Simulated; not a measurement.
# How the conductance of TiC/SiC/TiN changes with thickness, part 2 of 5

How fast does the current through TiC/SiC/TiN fall with each added layer? The lower electrode is TiC rock salt(111), the upper one TiN rock salt(111); the barrier is SiC wurtzite(0001) (whole bilayers). In the first transport cell, after relaxation, the nearest pair of electrode and barrier is Ti–C at 2.12 Å, along the normal, at the lower face and Ti–C at 2.70 Å, along the normal, at the upper one. All share a net of side 3.09 Å, which strains the lower electrode by +0.9 %, the upper one by +2.8 % and the barrier by +0.0 %, against typed lattice constants near PBE's. The first steps treat the bulk electrodes alone.

PBE DFT, plane waves, PAW files (the session's first sound run).

So far: The starting structure; The strained electrode.

### 3. Relaxation

System of this step: TiC/SiC/TiN. The cell holds 16 atoms: 6 C, 4 Ti, 4 Si and 2 N. Its edges and angles: a = 3.090 Å, b = 3.090 Å, c = 36.078 Å, α = 90.0°, β = 90.0°, γ = 120.0°. Vacuum lies along c.

Tunnelling depends exponentially on distance, so the interfaces are relaxed first. A short slab in vacuum serves: only the barrier and the layers next to it are taken over, and later cells can add or drop layers in the barrier's middle. The dipole correction removes the field that unlike faces would set up across the vacuum.

File input.yaml:

```yaml
crystal:
  lattice:
    - [3.09, 0.0, 0.0]
    - [-1.545, 2.6760184977, 0.0]
    - [0.0, 0.0, 36.0781304524]
  atoms:
    - { symbol: C, position: [0.0, 0.0, 0.2217409799] }
    - { symbol: Ti, position: [0.33333333, 0.66666667, 0.2561634014] }
    - { symbol: C, position: [0.66666667, 0.33333333, 0.2905858229] }
    - { symbol: Ti, position: [0.0, 0.0, 0.3250082444] }
    - { symbol: C, position: [0.0, 0.0, 0.3918077146] }
    - { symbol: Si, position: [0.33333333, 0.66666667, 0.4090927012] }
    - { symbol: C, position: [0.33333333, 0.66666667, 0.4620718876] }
    - { symbol: Si, position: [0.0, 0.0, 0.4793568742] }
    - { symbol: C, position: [0.0, 0.0, 0.5323360606] }
    - { symbol: Si, position: [0.33333333, 0.66666667, 0.5496210472] }
    - { symbol: C, position: [0.33333333, 0.66666667, 0.6026002337] }
    - { symbol: Si, position: [0.0, 0.0, 0.6198852202] }
    - { symbol: Ti, position: [0.33333333, 0.66666667, 0.678256322] }
    - { symbol: "N", position: [0.66666667, 0.33333333, 0.7115905547] }
    - { symbol: Ti, position: [0.0, 0.0, 0.7449247874] }
    - { symbol: "N", position: [0.33333333, 0.66666667, 0.7782590201] }
kpoints:
  mp_grid: { grid: [8, 8, 1] }
scf:
  occupations: { method: fermi_dirac, width: 0.1 }
  max_iter: 150
hamiltonian:
  xc: pbe
efield:
  axis: 3
  dipole_correction: true
relax:
  f_tol: 0.04
  max_steps: 60
output:
  forces: true
```

On the command line:

```console
> dft run input.yaml --threads 4 --pin off --max-ram 10240MiB --backend cpu --events-out ev --progress --plain --runs-dir out
```

Numbers of over 12 decimals in the logs are rounded to 6 here.

The log of the run:

```text
[...]
Crystal: 16 atoms, lattice volume = 298.326 Å³
Basis set: ecut = 420 eV, 5785 PW (Γ), exchange–correlation on 48×48×486 points (8 copies of the dense FFT grid, shifted against one another)
Bands: 65, of which v1, the nominal top of the filled ones, is band 49 counted from 1 (48 counted from 0)
Symmetry: 6 space group operations
[...]
k-points: 10 of 64 (time reversal used)
[...]
SCF iter   1: F=—  HF=-14818.174690 eV  |F-HF|=—  |Δ(HF+E_count)|=         —  Δρ=2.04e-2  dr2=4.62e1  ethr=1.77e-3  p=-0.001 e·Å  D=-8.15e-4 V/Å  ΔV_dip=0.03 eV  dr2_dipole=5.60e1  V_vac-E_F(+/−)=7.42/7.40 eV  ⟨swp⟩=7.5  Hψ=3280  notcnv=0
efield: sawtooth ramp at fractional position 0.9500 (placed from the atoms, in the widest stretch of the axis that holds none; the zero of the levels goes with the place), width 0.1000; the density the first Hamiltonian is built on has a dipole p = -0.001 e·Å; the dipole correction subtracts the counter field D = -8.15e-4 V/Å, which shifts the + side's vacuum level by +0.03 eV against the − side's; the planar-averaged density in the ramp window peaks in size at 1.5e-4 e/Å³
[...]
SCF iter   2: F=—  HF=-14818.551446 eV  |F-HF|=—  |Δ(HF+E_count)|=   3.77e-1  Δρ=4.58e-2  dr2=1.75e2  ethr=1.77e-3  p=-0.100 e·Å  D=-6.08e-2 V/Å  ΔV_dip=2.19 eV  dr2_dipole=1.98e2  V_vac-E_F(+/−)=8.65/6.45 eV  ⟨swp⟩=3.3  Hψ=1063  notcnv=0  defer=9  recentre
[...]
SCF iter  10: F=-14817.737430 eV  HF=-14817.737434 eV  |F-HF|=4.37e-6  |Δ(HF+E_count)|=   3.93e-6  Δρ=2.35e-5  dr2=3.43e-6  ethr=4.08e-8  p=-0.054 e·Å  D=-3.26e-2 V/Å  ΔV_dip=1.18 eV  dr2_dipole=1.50e-6  V_vac-E_F(+/−)=7.94/6.76 eV  ⟨swp⟩=4.8  Hψ=2007  notcnv=0
SCF 1 converged in 10 iterations: F = -14817.737430 eV  dr2 = 3.43e-6
[...]
relax step   1: F+E_penalty+E_count = -14817.73742959 eV  Δ(F+E_penalty+E_count) = +0.000e0 eV  max|allowed force component| = 4.967e0 eV/Å  Δτ_max = 0.0000 Å  (10 SCF iters, dr2 threshold 4.00e-5 eV, accepted)
[...]
SCF iter   1: F=—  HF=-14819.452076 eV  |F-HF|=—  |Δ(HF+E_count)|=         —  Δρ=1.99e-2  dr2=7.97e0  ethr=3.10e-3  p=-0.054 e·Å  D=-3.26e-2 V/Å  ΔV_dip=1.18 eV  dr2_dipole=3.54e0  V_vac-E_F(+/−)=8.08/6.90 eV  ⟨swp⟩=5.1  Hψ=1651  notcnv=0  defer=10
efield: sawtooth ramp at fractional position 0.9500 (handed on by an earlier solve), width 0.1000; the density the first Hamiltonian is built on has a dipole p = -0.054 e·Å; the dipole correction subtracts the counter field D = -3.26e-2 V/Å, which shifts the + side's vacuum level by +1.18 eV against the − side's; the planar-averaged density in the ramp window peaks in size at 1.5e-6 e/Å³
[...]
SCF iter   2: F=—  HF=-14819.400967 eV  |F-HF|=—  |Δ(HF+E_count)|=   5.11e-2  Δρ=2.09e-2  dr2=1.95e0  ethr=3.10e-3  p=-0.019 e·Å  D=-1.16e-2 V/Å  ΔV_dip=0.42 eV  dr2_dipole=2.87e-3  V_vac-E_F(+/−)=7.25/6.83 eV  ⟨swp⟩=2.5  Hψ=1185  notcnv=0  defer=24
[...]
SCF iter   8: F=-14819.129895 eV  HF=-14819.129913 eV  |F-HF|=1.78e-5  |Δ(HF+E_count)|=   6.57e-6  Δρ=5.14e-5  dr2=2.13e-5  ethr=5.18e-8  p=-0.027 e·Å  D=-1.65e-2 V/Å  ΔV_dip=0.59 eV  dr2_dipole=2.79e-7  V_vac-E_F(+/−)=7.48/6.89 eV  ⟨swp⟩=5.2  Hψ=2247  notcnv=0
SCF 2 converged in 8 iterations: F = -14819.129895 eV  dr2 = 2.13e-5
relax step   2: F+E_penalty+E_count = -14819.12989481 eV  Δ(F+E_penalty+E_count) = -1.392e0 eV  max|allowed force component| = 2.812e0 eV/Å  Δτ_max = 0.1943 Å  (8 SCF iters, dr2 threshold 1.00e-4 eV, accepted)
SCF iter   1: F=—  HF=-14820.462429 eV  |F-HF|=—  |Δ(HF+E_count)|=         —  Δρ=2.28e-2  dr2=3.06e1  ethr=3.10e-3  p=-0.027 e·Å  D=-1.65e-2 V/Å  ΔV_dip=0.59 eV  dr2_dipole=2.67e1  V_vac-E_F(+/−)=7.67/7.08 eV  ⟨swp⟩=5.3  Hψ=1766  notcnv=0  defer=12
[...]
SCF iter  11: F=-14819.895103 eV  HF=-14819.895136 eV  |F-HF|=3.30e-5  |Δ(HF+E_count)|=   9.70e-6  Δρ=2.85e-5  dr2=2.09e-5  ethr=9.94e-8  p=0.042 e·Å  D=2.56e-2 V/Å  ΔV_dip=-0.92 eV  dr2_dipole=1.41e-5  V_vac-E_F(+/−)=6.06/6.98 eV  ⟨swp⟩=4.4  Hψ=1977  notcnv=0
SCF 3 converged in 11 iterations: F = -14819.895103 eV  dr2 = 2.09e-5
relax step   3: F+E_penalty+E_count = -14819.89510301 eV  Δ(F+E_penalty+E_count) = -7.652e-1 eV  max|allowed force component| = 8.033e-1 eV/Å  Δτ_max = 0.1946 Å  (11 SCF iters, dr2 threshold 1.00e-4 eV, accepted)
[...]
relax step   4: F+E_penalty+E_count = -14820.03733215 eV  Δ(F+E_penalty+E_count) = -1.422e-1 eV  max|allowed force component| = 6.948e-1 eV/Å  Δτ_max = 0.1925 Å  (9 SCF iters, dr2 threshold 5.27e-5 eV, accepted)
[...]
relax step   5: F+E_penalty+E_count = -14820.09184718 eV  Δ(F+E_penalty+E_count) = -5.452e-2 eV  max|allowed force component| = 2.652e-1 eV/Å  Δτ_max = 0.1097 Å  (9 SCF iters, dr2 threshold 3.94e-5 eV, accepted)
[...]
relax step   6: F+E_penalty+E_count = -14820.09459418 eV  Δ(F+E_penalty+E_count) = -2.747e-3 eV  max|allowed force component| = 1.005e-1 eV/Å  Δτ_max = 0.0239 Å  (7 SCF iters, dr2 threshold 1.02e-5 eV, accepted)
SCF iter   1: F=—  HF=-14820.095834 eV  |F-HF|=—  |Δ(HF+E_count)|=         —  Δρ=9.21e-4  dr2=3.20e-2  ethr=6.52e-4  p=0.018 e·Å  D=1.09e-2 V/Å  ΔV_dip=-0.39 eV  dr2_dipole=2.39e-2  V_vac-E_F(+/−)=6.20/6.60 eV  ⟨swp⟩=1.7  Hψ=897  notcnv=0  defer=22
[...]
SCF iter   9: F=-14820.095449 eV  HF=-14820.095449 eV  |F-HF|=6.05e-8  |Δ(HF+E_count)|=   1.26e-7  Δρ=3.93e-6  dr2=6.63e-8  ethr=1.02e-10  p=0.016 e·Å  D=9.92e-3 V/Å  ΔV_dip=-0.36 eV  dr2_dipole=2.61e-9  V_vac-E_F(+/−)=6.20/6.56 eV  ⟨swp⟩=3.9  Hψ=2499  notcnv=0
SCF 7 converged in 9 iterations: F = -14820.095449 eV  dr2 = 6.63e-8
relax step   7: F+E_penalty+E_count = -14820.09544887 eV  Δ(F+E_penalty+E_count) = -8.547e-4 eV  max|allowed force component| = 1.205e-2 eV/Å  Δτ_max = 0.0073 Å  (9 SCF iters, accepted)
SCF converged after 9 iterations
Free energy (F): -14820.095449 eV
[...]
Internal energy: -14819.873379 eV  (E = F + TS)
E sigma→0 (E₀):  -14819.984414 eV
Entropy (-TS):   -0.222069 eV (-13.879 meV/atom)
Fermi energy:    4.082325 eV
Dipole field:    D = 0.009973 V/Å  (p = 0.016443 e·Å, saw-weighted, corrected)
Work function:   Φ+ = 6.2026 eV   Φ− = 6.5625 eV
Levels:          The Fermi level and band energies are counted from a zero that moves with the ramp; work functions are not
[...]
--- Forces (eV/Å), atoms counted from 1 ---
  atom   1  C      0.00000000    -0.00000000    -0.01002668
  atom   2  Ti     0.00000000     0.00000000     0.00565292
  atom   3  C      0.00000000    -0.00000000     0.01204161
  atom   4  Ti     0.00000000     0.00000000     0.00142275
  atom   5  C      0.00000000    -0.00000000    -0.01031487
  atom   6  Si     0.00000000     0.00000000     0.00546497
  atom   7  C     -0.00000000     0.00000000    -0.00119928
  atom   8  Si     0.00000000    -0.00000000     0.00796747
  atom   9  C      0.00000000    -0.00000000    -0.00193652
  atom  10  Si     0.00000000     0.00000000     0.00235490
  atom  11  C      0.00000000     0.00000000    -0.00528739
  atom  12  Si     0.00000000    -0.00000000    -0.00719657
  atom  13  Ti     0.00000000    -0.00000000    -0.00124703
  atom  14  N      0.00000000     0.00000000     0.00084291
  atom  15  Ti     0.00000000    -0.00000000    -0.00137419
  atom  16  N      0.00000000     0.00000000     0.00271958
  max |Σ_I F_I| component: 1.15e-4 eV/Å
--- Relaxed structure (7 steps of the walk, 7 accepted, 0 SCFs on fresh bases) ---
  F+E_penalty+E_count = -14820.09544887 eV   max|allowed force component| = 1.205e-2 eV/Å
  atoms:
    - { symbol: C, position: [6.013708043159762e-17, -8.095376235011437e-17, 0.239245] }
    - { symbol: Ti, position: [0.333333, 0.666667, 0.262038] }
    - { symbol: C, position: [0.666667, 0.333333, 0.305627] }
    - { symbol: Ti, position: [6.013708043159761e-17, -8.095376235011441e-17, 0.330850] }
    - { symbol: C, position: [6.01370804315976e-17, -8.095376235011443e-17, 0.389749] }
    - { symbol: Si, position: [0.333333, 0.666667, 0.405633] }
    - { symbol: C, position: [0.333333, 0.666667, 0.459700] }
    - { symbol: Si, position: [6.01370804315976e-17, -8.095376235011445e-17, 0.476067] }
    - { symbol: C, position: [6.01370804315976e-17, -8.095376235011445e-17, 0.529865] }
    - { symbol: Si, position: [0.333333, 0.666667, 0.546369] }
    - { symbol: C, position: [0.333333, 0.666667, 0.599984] }
    - { symbol: Si, position: [6.013708043159758e-17, -8.095376235011446e-17, 0.617371] }
    - { symbol: Ti, position: [0.333333, 0.666667, 0.674903] }
    - { symbol: N, position: [0.666667, 0.333333, 0.703484] }
    - { symbol: Ti, position: [6.013708043159757e-17, -8.095376235011448e-17, 0.746286] }
    - { symbol: N, position: [0.333333, 0.666667, 0.766131] }
```

The job ended after 36 s (4 threads of Arm Neoverse V1, shared host; peak memory 0.79 GiB; 2.3 min of CPU time).

Step by step:

```tsv
step	energy less that of the first step (eV)	largest force component (eV/Å)
1	0.0000	4.9665
2	-1.3925	2.8117
3	-2.1577	0.8033
4	-2.2999	0.6948
5	-2.3544	0.2652
6	-2.3572	0.1005
7	-2.3580	0.0120
```

Forces are held to the 6 operations that the run works with; a distortion that breaks them can't arise in this run.

The atoms that moved most (Å):

```tsv
atom	dx	dy	dz	length
C1	0.000	0.000	0.632	0.632
C3	0.000	0.000	0.543	0.543
N16	0.000	0.000	-0.438	0.438
N14	0.000	0.000	-0.292	0.292
Ti2	0.000	0.000	0.212	0.212
Ti4	0.000	0.000	0.211	0.211
Si6	0.000	0.000	-0.125	0.125
Ti13	0.000	0.000	-0.121	0.121
```

Numbers from this step:

```yaml
free_energy: -14820.0954 eV
fermi_energy: 4.082 eV
work_function_upper_face: 6.203 eV
work_function_lower_face: 6.562 eV
dipole_moment: 0.01644 e·Å
dipole_field: 0.009973 V/Å
```

The largest force component on a free atom ends at 0.012 eV/Å. The work functions of the outer faces are 6.56 and 6.20 eV.

(Continued in part 3 of 5.)

[Logs are printed without paths, hosts, clocks, repeated set-up lines and the standing remarks that a program may print on its own settings, such as how far it seeks lower states.]

[Hosts, paths, dates, database ids (printed as entryN), source tags and the programs' standing remarks are cut or masked in the printed files.]
